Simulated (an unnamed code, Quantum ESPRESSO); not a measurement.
## ZrO2 [001], fluorite: uniaxial strain and lateral response

The c axis is held at a set length while the cell relaxes sideways. How do the lateral strain and the stress follow? The strained cell has c along the load; unstrained it is a = 3.5804 Å, b = 3.5804 Å, c = 5.0635 Å, α = 90.00°, β = 90.00°, γ = 90.00°, with 6 atoms. The symmetry of the cell is held, so distortions that would lower it, which this phase may prefer, aren't tested.

Calculated with Quantum ESPRESSO 7.5, PBEsol, GBRV 1.5 ultrasoft potentials, cutoff 680 eV, Fermi–Dirac smearing 0.02 eV, k-mesh 8×8×6, no spin polarisation, no spin-orbit coupling.

Relaxed positions at 0 %:

```csv
atom,x,y,z
Zr,0.0000,0.0000,0.0000
Zr,0.5000,0.5000,0.5000
O,0.5000,0.0000,0.2500
O,0.5000,0.0000,0.7500
O,0.0000,0.5000,0.7500
O,0.0000,0.5000,0.2500
```

| ε_c (%) | a (Å) | c (Å) | ε_a (%) | σ (GPa, tension positive) |
| --- | --- | --- | --- | --- |
| −3 | 3.5991 | 4.9116 | 0.520 | −16.24 |
| −1 | 3.5864 | 5.0129 | 0.166 | −5.25 |
| 0 | 3.5804 | 5.0635 | 0.000 | −0.01 |
| 1 | 3.5748 | 5.1142 | −0.158 | 5.09 |
| 2 | 3.5694 | 5.1648 | −0.309 | 10.04 |
| 3 | 3.5642 | 5.2154 | −0.454 | 14.84 |

**Question.** Fit both responses and give the free strain and the stress at −2 %, a row left out above.

Least squares with y = y0 + y1 ε + y2 ε² (ε in %) gives ε_a = 0.000 + (−0.1622) ε + (0.0036) ε² and σ = −0.01 + (5.179) ε + (−0.077) ε² GPa. The linear terms put the ratio of free to applied strain at −0.162 and the Young modulus at 518 GPa.

At −2 % the free strain comes out as 0.339 %. The run itself gives 0.340 %, so the estimate misses by 0.001 %, a rounding's worth.

The stress comes out as −10.67 GPa. The run itself gives −10.66 GPa, so the estimate misses by 0.01 GPa, a rounding's worth.

Along a cube axis ν = C12/(C11 + C12) and Y = (C11 − C12)(C11 + 2C12)/(C11 + C12), so C11 = Y(1 − ν)/[(1 + ν)(1 − 2ν)] = 553 GPa and C12 = 107 GPa.

The negative ε² term means that the crystal stiffens in compression and softens in tension.

The same fit over all rows at other levels or in other programs gives the strain ratio = −0.162 with PBEsol (unnamed code) and −0.162 with PBEsol (Quantum ESPRESSO, PseudoDojo).

Wall times in the study that this comes from, which may hold more runs than are used here (PBEsol, ZrO2), on shared hosts:

| program | run | atoms | k-mesh | cutoff | hardware | runs | wall time |
| --- | --- | --- | --- | --- | --- | --- | --- |
| unnamed code | cell relaxation | 3 | 9×9×9 | 600 eV | 4 threads of Arm Neoverse V1 | 1 | 2.9 s |
| unnamed code | cell relaxation and bands | 6 | 8×8×6 | 600 eV | 4 threads of Arm Neoverse V1 | 7 | 11 to 18 s each |

[Logs are printed without paths, hosts, clocks, repeated set-up lines and the standing remarks that a program may print on its own settings, such as how far it seeks lower states.]
